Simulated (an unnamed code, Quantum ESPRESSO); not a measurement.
# K(110), 5 layers, one monolayer of Si on longbridge sites: vacuum level and surface dipole, part 5 of 7

Aim: the work function of each face of K(110), 5 layers, one monolayer of Si on longbridge sites, and how it moves with functional, pseudopotentials and boundary condition.

Quantum ESPRESSO 7.5; plane-wave DFT, PBE, GBRV ultrasoft pseudopotentials; geometry and cross-check by the unnamed code with PAW datasets.

So far. Step 10 (Ground state: open boundaries by the effective …): The upper level is 4.833 eV against 4.825 eV from the periodic run.

**11. SCF with pw.x: PBEsol, PseudoDojo norm-conserving**

Next, another level on the same atoms.

Level of this step: plane-wave DFT, PBEsol, PseudoDojo norm-conserving pseudopotentials (Quantum ESPRESSO 7.5).

File dojo-pbesol.in:

```
&control
  prefix = 'dojo-pbesol'
  outdir = './out'
  pseudo_dir = './pseudo'
  calculation = 'scf'
  tprnfor = .true.
/
&system
  ibrav = 0
  nat = 6
  ntyp = 2
  ecutwfc = 66
  ecutrho = 264
  occupations = 'smearing'
  smearing = 'mv'
  degauss = 0.02
  assume_isolated = 'esm'
  esm_bc = 'bc1'
/
&electrons
  conv_thr = 1e-07
  mixing_beta = 0.4
  electron_maxstep = 120
  mixing_mode = 'local-TF'
/
ATOMIC_SPECIES
  K   39.0983  K.dojo-sr-pbesol-0.4.1-standard.upf
  Si  28.0850  Si.dojo-sr-pbesol-0.4.1-standard.upf
CELL_PARAMETERS angstrom
  3.69816846560000 -2.61500000000000 0.00000000000000
  3.69816846560000 2.61500000000000 0.00000000000000
  0.00000000000000 0.00000000000000 33.79267386240000
ATOMIC_POSITIONS crystal
  K   0.000000000000 0.000000000000 -0.245341116719
  K   0.500000000000 0.500000000000 -0.135904128019
  K   0.000000000000 0.000000000000 -0.026467139419
  K   0.500000000000 0.500000000000 0.084379512886
  K   -0.000000000000 -0.000000000000 0.191032798615
  Si  0.500000000000 0.500000000000 0.245341116719
K_POINTS automatic
  6 6 1 0 0 0
```

Started as:

```console
> OMP_NUM_THREADS=1 mpirun -n 4 pw.x -nk 2 -in dojo-pbesol.in > dojo-pbesol.out
```

What it wrote:

```text
[banner, memory and clock lines left out]
Program PWSCF v.7.5 starts
[citation notice left out]

[...]
Message from routine setup:
[...]
bravais-lattice index     =            0
     lattice parameter (alat)  =       8.5592  a.u.
     unit-cell volume          =    4410.7002 (a.u.)^3
     number of atoms/cell      =            6
     number of atomic types    =            2
     number of electrons       =        49.00
     number of Kohn-Sham states=           30
     kinetic-energy cutoff     =      66.0000  Ry
     charge density cutoff     =     264.0000  Ry
     scf convergence threshold =      1.0E-07
     mixing beta               =       0.4000
     number of iterations used =            8  local-TF  mixing
     Exchange-correlation= PBESOL
                           (   1   4  10   8   0   0   0)

     Effective Screening Medium Method
     Boundary Conditions: Vacuum-Slab-Vacuum
     total charge in unit cell        =   0.0000
     grid points for fit at edges     =        4

[...]
PseudoPot. # 1 for K  read from file:
     ./pseudo/K.dojo-sr-pbesol-0.4.1-standard.upf
     Pseudo is Norm-conserving + core correction, Zval =  9.0
     Generated using ONCVPSP code by D. R. Hamann
     Using radial grid of 2250 points,  6 beta functions with:
                l(1) =   0
                l(2) =   0
                l(3) =   1
                l(4) =   1
                l(5) =   2
                l(6) =   2

     PseudoPot. # 2 for Si read from file:
     ./pseudo/Si.dojo-sr-pbesol-0.4.1-standard.upf
     Pseudo is Norm-conserving + core correction, Zval =  4.0
     Generated using ONCVPSP code by D. R. Hamann
     Using radial grid of 1510 points,  6 beta functions with:
                l(1) =   0
                l(2) =   0
                l(3) =   1
                l(4) =   1
                l(5) =   2
                l(6) =   2

     atomic species   valence    mass     pseudopotential
     K                 9.00    39.09830     K ( 1.00)
     Si                4.00    28.08500     Si( 1.00)

      4 Sym. Ops. (no inversion) found

[...]
number of k points=    13  Marzari-Vanderbilt smearing, width (Ry)=  0.0200
[...]
Dense  grid:   319515 G-vectors     FFT dimensions: (  45,  45, 360)

     Initial potential from superposition of free atoms

     starting charge      48.9045, renormalised to      49.0000

     negative rho (up, down):  9.584E-05 0.000E+00
     Starting wfcs are   29 randomized atomic wfcs +    1 random wfcs

     Self-consistent Calculation

     iteration #  1     ecut=    66.00 Ry     beta= 0.40
     Davidson diagonalization with overlap
     ethr =  1.00E-02,  avg # of iterations =  9.7

     negative rho (up, down):  7.552E-03 0.000E+00

     total energy              =    -308.00274709 Ry
     estimated scf accuracy    <       6.91755238 Ry

     iteration #  2     ecut=    66.00 Ry     beta= 0.40
[...]
negative rho (up, down):  9.466E-03 0.000E+00

[...]
total energy              =    -308.10507571 Ry
     estimated scf accuracy    <       0.08166684 Ry

     iteration #  3     ecut=    66.00 Ry     beta= 0.40
[...]
c_bands:  1 eigenvalues not converged
     c_bands:  1 eigenvalues not converged
     c_bands:  1 eigenvalues not converged
     c_bands:  1 eigenvalues not converged
[...]
negative rho (up, down):  9.507E-03 0.000E+00

[...]
total energy              =    -308.18405527 Ry
     estimated scf accuracy    <       0.24494754 Ry

     iteration #  4     ecut=    66.00 Ry     beta= 0.40
[...]
negative rho (up, down):  8.806E-03 0.000E+00

[...]
total energy              =    -308.18270056 Ry
     estimated scf accuracy    <       0.25749878 Ry

     iteration #  5     ecut=    66.00 Ry     beta= 0.40
[...]
negative rho (up, down):  6.927E-03 0.000E+00

[...]
total energy              =    -308.16998524 Ry
     estimated scf accuracy    <       0.25186817 Ry

     iteration #  6     ecut=    66.00 Ry     beta= 0.40
[...]
negative rho (up, down):  3.209E-03 0.000E+00

[...]
total energy              =    -308.17051431 Ry
     estimated scf accuracy    <       0.27166726 Ry

[...]
iteration # 31     ecut=    66.00 Ry     beta= 0.40
[...]
total energy              =    -308.17538447 Ry
     estimated scf accuracy    <       0.00000091 Ry

     iteration # 32     ecut=    66.00 Ry     beta= 0.40
[...]
negative rho (up, down):  1.968E-08 0.000E+00

[...]
total energy              =    -308.17537926 Ry
     estimated scf accuracy    <       0.00000072 Ry

     iteration # 33     ecut=    66.00 Ry     beta= 0.40
[...]
total energy              =    -308.17537908 Ry
     estimated scf accuracy    <       0.00000076 Ry

     iteration # 34     ecut=    66.00 Ry     beta= 0.40
[...]
End of self-consistent calculation

          k = 0.0000 0.0000 0.0000 ( 39819 PWs)   bands (ev):

   -35.8298 -35.6706 -35.6186 -35.6157 -34.4434 -19.3905 -19.3397 -19.3341
   -19.2207 -19.1962 -19.1826 -19.1769 -19.1483 -19.1408 -19.1357 -19.1303
   -19.1286 -18.0506 -18.0065 -17.9570 -10.2701  -5.7174  -5.3845  -4.8708
    -4.3472  -3.7966  -2.9316  -2.8465  -2.2858  -2.1966

          k = 0.1021 0.1443 0.0000 ( 39851 PWs)   bands (ev):

   -35.8292 -35.6700 -35.6179 -35.6153 -34.4428 -19.3888 -19.3511 -19.3370
   -19.2183 -19.2063 -19.1876 -19.1751 -19.1581 -19.1456 -19.1397 -19.1351
   -19.1325 -18.0481 -18.0176 -17.9644 -10.1844  -5.4574  -5.1342  -4.6414
    -4.1463  -3.5888  -3.3036  -2.7691  -2.4878  -2.0966

[...]
the Fermi energy is    -3.6176 ev

!    total energy              =    -308.17537825 Ry
     estimated scf accuracy    <       0.00000006 Ry
     smearing contrib. (-TS)   =      -0.00421592 Ry
     internal energy E=F+TS    =    -308.17116233 Ry

     The total energy is F=E-TS. E is the sum of the following terms:
     one-electron contribution =    5178.53507915 Ry
     hartree contribution      =   -2594.56682179 Ry
     xc contribution           =     -65.60431498 Ry
     ewald contribution        =   -2826.53510471 Ry

     convergence has been achieved in  34 iterations

     Forces acting on atoms (cartesian axes, Ry/au):

     atom    1 type  1   force =     0.00000000    0.00000000    0.00041242
     atom    2 type  1   force =     0.00000000    0.00000000    0.00051888
     atom    3 type  1   force =     0.00000000    0.00000000    0.00057765
     atom    4 type  1   force =     0.00000000    0.00000000    0.00043366
     atom    5 type  1   force =     0.00000000    0.00000000    0.00187502
     atom    6 type  2   force =     0.00000000    0.00000000   -0.00324351

     Total force =     0.003873     Total SCF correction =     0.000472
     SCF correction compared to forces is large: reduce conv_thr to get better values

[...]
```

This step gave:

```
free energy                                                    : -4192.9396 eV
Fermi energy                                                   : -3.618 eV
vacuum line at the lower end of the cell, over the Fermi level : 2.396 eV
vacuum line at the upper end of the cell, over the Fermi level : 4.839 eV
```

Electrostatic potential energy of an electron; zero at the Fermi level. Potential energy, planar mean against z:

```
z (Å)  potential energy, planar mean (eV)
  -16                                2.40
  -15                                2.40
  -14                                2.40
  -13                                2.39
  -12                                2.36
  -11                                2.21
  -10                                1.60
   -9                               -1.20
   -8                               -6.51
   -7                                1.37
   -6                                1.52
   -5                               -4.56
   -4                               -1.94
   -3                                1.77
   -2                               0.922
   -1                               -9.03
    0                               0.161
    1                                1.90
    2                             -0.0258
    3                               -8.68
    4                               0.839
    5                                1.71
    6                               -2.72
    7                               -1.55
    8                               -2.52
    9                                1.59
   10                                4.56
   11                                4.82
   12                                4.84
   13                                4.84
   14                                4.84
   15                                4.84
   16                                4.84
```

The upper face goes from 4.833 eV (PBE, GBRV) to 4.839 eV, a change of +0.006 eV.

**12. Ground state: revPBE, GBRV ultrasoft**

Level of this step: plane-wave DFT, revPBE, GBRV ultrasoft pseudopotentials made under PBE (Quantum ESPRESSO 7.5). input_dft overrides the functional of the files.

gbrv-revpbe.in is the input of step 11 with these lines changed:

```diff
@@ -1,3 +1,3 @@
 &control
-  prefix = 'dojo-pbesol'
+  prefix = 'gbrv-revpbe'
   outdir = './out'
@@ -11,4 +11,5 @@
   ntyp = 2
-  ecutwfc = 66
-  ecutrho = 264
+  ecutwfc = 40
+  ecutrho = 200
+  input_dft = 'revpbe'
   occupations = 'smearing'
@@ -26,4 +27,4 @@
 ATOMIC_SPECIES
-  K   39.0983  K.dojo-sr-pbesol-0.4.1-standard.upf
-  Si  28.0850  Si.dojo-sr-pbesol-0.4.1-standard.upf
+  K   39.0983  k_pbe_v1.4.uspp.F.UPF
+  Si  28.0850  si_pbe_v1.uspp.F.UPF
 CELL_PARAMETERS angstrom
```

Started as:

```console
> OMP_NUM_THREADS=1 mpirun -n 4 pw.x -nk 2 -in gbrv-revpbe.in > gbrv-revpbe.out
```

What it wrote:

```text
[banner, memory and clock lines left out]
Program PWSCF v.7.5 starts
[citation notice left out]

[...]
Message from routine setup:
[...]
bravais-lattice index     =            0
     lattice parameter (alat)  =       8.5592  a.u.
     unit-cell volume          =    4410.7002 (a.u.)^3
     number of atoms/cell      =            6
     number of atomic types    =            2
     number of electrons       =        49.00
     number of Kohn-Sham states=           30
     kinetic-energy cutoff     =      40.0000  Ry
     charge density cutoff     =     200.0000  Ry
     scf convergence threshold =      1.0E-07
     mixing beta               =       0.4000
     number of iterations used =            8  local-TF  mixing
     Exchange-correlation= REVPBE
                           (   1   4   4   4   0   0   0)

     Effective Screening Medium Method
     Boundary Conditions: Vacuum-Slab-Vacuum
     total charge in unit cell        =   0.0000
     grid points for fit at edges     =        4

[...]
PseudoPot. # 1 for K  read from file:
     ./pseudo/k_pbe_v1.4.uspp.F.UPF
     Pseudo is Ultrasoft + core correction, Zval =  9.0
     Generated by new atomic code, or converted to UPF format
     Using radial grid of  841 points,  6 beta functions with:
                l(1) =   0
                l(2) =   0
                l(3) =   1
                l(4) =   1
                l(5) =   2
                l(6) =   2
     Q(r) pseudized with  6 coefficients,  rinner =    1.500   1.500   1.500
                                                       1.500   1.500

     PseudoPot. # 2 for Si read from file:
     ./pseudo/si_pbe_v1.uspp.F.UPF
     Pseudo is Ultrasoft + core correction, Zval =  4.0
     Generated by new atomic code, or converted to UPF format
     Using radial grid of  899 points,  6 beta functions with:
                l(1) =   0
                l(2) =   0
                l(3) =   1
                l(4) =   1
                l(5) =   2
                l(6) =   2
     Q(r) pseudized with  8 coefficients,  rinner =    0.900   0.900   0.900
                                                       0.900   0.900

     atomic species   valence    mass     pseudopotential
     K                 9.00    39.09830     K ( 1.00)
     Si                4.00    28.08500     Si( 1.00)

      4 Sym. Ops. (no inversion) found

[...]
number of k points=    13  Marzari-Vanderbilt smearing, width (Ry)=  0.0200
[...]
Dense  grid:   210843 G-vectors     FFT dimensions: (  40,  40, 288)

     Smooth grid:   150611 G-vectors     FFT dimensions: (  36,  36, 270)

     Initial potential from superposition of free atoms

     starting charge      46.4822, renormalised to      49.0000

     negative rho (up, down):  4.475E-04 0.000E+00
     Starting wfcs are   44 randomized atomic wfcs

     Self-consistent Calculation

     iteration #  1     ecut=    40.00 Ry     beta= 0.40
     Davidson diagonalization with overlap
     ethr =  1.00E-02,  avg # of iterations =  5.8

     negative rho (up, down):  4.600E-02 0.000E+00

     total energy              =    -296.35521622 Ry
     estimated scf accuracy    <      76.75346466 Ry

     iteration #  2     ecut=    40.00 Ry     beta= 0.40
[...]
negative rho (up, down):  1.161E-01 0.000E+00

[...]
total energy              =    -294.40025620 Ry
     estimated scf accuracy    <      30.87460572 Ry

     iteration #  3     ecut=    40.00 Ry     beta= 0.40
[...]
negative rho (up, down):  1.229E-01 0.000E+00

[...]
total energy              =    -294.34292123 Ry
     estimated scf accuracy    <      17.14669153 Ry

     iteration #  4     ecut=    40.00 Ry     beta= 0.40
[...]
negative rho (up, down):  7.046E-02 0.000E+00

[...]
total energy              =    -294.37025442 Ry
     estimated scf accuracy    <      10.18604629 Ry

     iteration #  5     ecut=    40.00 Ry     beta= 0.40
[...]
negative rho (up, down):  3.497E-02 0.000E+00

[...]
total energy              =    -293.51970825 Ry
     estimated scf accuracy    <      11.54217534 Ry

     iteration #  6     ecut=    40.00 Ry     beta= 0.40
[...]
negative rho (up, down):  3.768E-02 0.000E+00

[...]
total energy              =    -293.71916883 Ry
     estimated scf accuracy    <       6.50024768 Ry

[...]
iteration # 61     ecut=    40.00 Ry     beta= 0.40
[...]
negative rho (up, down):  3.350E-04 0.000E+00

[...]
total energy              =    -294.52107566 Ry
     estimated scf accuracy    <       0.00000047 Ry

     iteration # 62     ecut=    40.00 Ry     beta= 0.40
[...]
c_bands:  2 eigenvalues not converged
     c_bands:  1 eigenvalues not converged
[...]
negative rho (up, down):  3.302E-04 0.000E+00

[...]
total energy              =    -294.52107770 Ry
     estimated scf accuracy    <       0.00000026 Ry

     iteration # 63     ecut=    40.00 Ry     beta= 0.40
[...]
c_bands:  1 eigenvalues not converged
[...]
negative rho (up, down):  3.249E-04 0.000E+00

[...]
total energy              =    -294.52108106 Ry
     estimated scf accuracy    <       0.00000014 Ry

     iteration # 64     ecut=    40.00 Ry     beta= 0.40
[...]
negative rho (up, down):  3.498E-04 0.000E+00

[...]
End of self-consistent calculation

          k = 0.0000 0.0000 0.0000 ( 18887 PWs)   bands (ev):

   -35.9596 -35.8234 -35.7628 -35.7603 -34.6030 -19.4369 -19.3848 -19.3806
   -19.2881 -19.2640 -19.2515 -19.2356 -19.2084 -19.2004 -19.1965 -19.1908
   -19.1901 -18.1204 -18.0702 -18.0338 -10.2099  -5.6231  -5.2912  -4.7738
    -4.2490  -3.7022  -2.8638  -2.7792  -2.2034  -2.1438

          k = 0.1021 0.1443 0.0000 ( 18859 PWs)   bands (ev):

   -35.9591 -35.8229 -35.7621 -35.7599 -34.6023 -19.4352 -19.3960 -19.3829
   -19.2859 -19.2735 -19.2561 -19.2338 -19.2178 -19.2056 -19.1995 -19.1956
   -19.1934 -18.1179 -18.0809 -18.0403 -10.1270  -5.3643  -5.0416  -4.5449
    -4.0519  -3.4973  -3.2104  -2.7017  -2.4244  -2.0158

[...]
the Fermi energy is    -3.5309 ev

!    total energy              =    -294.52107301 Ry
     estimated scf accuracy    <       0.00000006 Ry
     smearing contrib. (-TS)   =      -0.00415187 Ry
     internal energy E=F+TS    =    -294.51692114 Ry

     The total energy is F=E-TS. E is the sum of the following terms:
     one-electron contribution =    5174.88048581 Ry
     hartree contribution      =   -2593.74324383 Ry
     xc contribution           =     -49.11905841 Ry
     ewald contribution        =   -2826.53510471 Ry

     convergence has been achieved in  64 iterations

     negative rho (up, down):  3.498E-04 0.000E+00

     Forces acting on atoms (cartesian axes, Ry/au):

     atom    1 type  1   force =     0.00000000    0.00000000   -0.00164512
     atom    2 type  1   force =     0.00000000    0.00000000    0.00000775
     atom    3 type  1   force =     0.00000000    0.00000000    0.00081728
     atom    4 type  1   force =     0.00000000    0.00000000    0.00009123
     atom    5 type  1   force =     0.00000000    0.00000000   -0.00078131
     atom    6 type  2   force =     0.00000000    0.00000000    0.00216594

     Total force =     0.002947     Total SCF correction =     0.000431
     SCF correction compared to forces is large: reduce conv_thr to get better values

[...]
```

This step gave:

* free energy: -4007.1633 eV
* Fermi energy: -3.531 eV
* vacuum line at the lower end of the cell, over the Fermi level: 2.292 eV
* vacuum line at the upper end of the cell, over the Fermi level: 4.770 eV

Electrostatic potential energy of an electron; zero at the Fermi level. The potential energy, planar mean by z:

z (Å), potential energy, planar mean (eV) and a bar from the least value:
```
      -16       2.29 ########################
      -15       2.29 ########################
      -14       2.29 ########################
      -13       2.28 ########################
      -12       2.25 ########################
      -11       2.10 ########################
      -10       1.48 ######################
       -9      -1.37 ###############
       -8      -5.94 ####
       -7       1.21 #####################
       -6       1.36 ######################
       -5      -4.52 #######
       -4      -2.16 #############
       -3       1.60 ######################
       -2       0.78 ####################
       -1      -7.59 
        0       0.00 ##################
        1       1.75 #######################
        2      -0.20 ##################
        3      -7.35 #
        4       0.66 ####################
        5       1.51 ######################
        6      -2.94 ###########
        7      -1.74 ##############
        8      -2.66 ############
        9       1.49 ######################
       10       4.49 #############################
       11       4.75 ##############################
       12       4.77 ##############################
       13       4.77 ##############################
       14       4.77 ##############################
       15       4.77 ##############################
       16       4.77 ##############################
```

The upper face goes from 4.833 eV (PBE, GBRV) to 4.770 eV, a change of -0.063 eV.

(Continued in part 6 of 7.)

[Logs are printed without paths, hosts, clocks, repeated set-up lines and the standing remarks that a program may print on its own settings, such as how far it seeks lower states.]

[Hosts, paths, dates, database ids (printed as entryN), source tags and the programs' standing remarks are cut or masked in the printed files.]

[Maps of the electrostatic potential energy from the unnamed code leave out the sawtooth potential of an applied field or a dipole correction, so their vacuum need not be flat; planar profiles and work functions include it.]
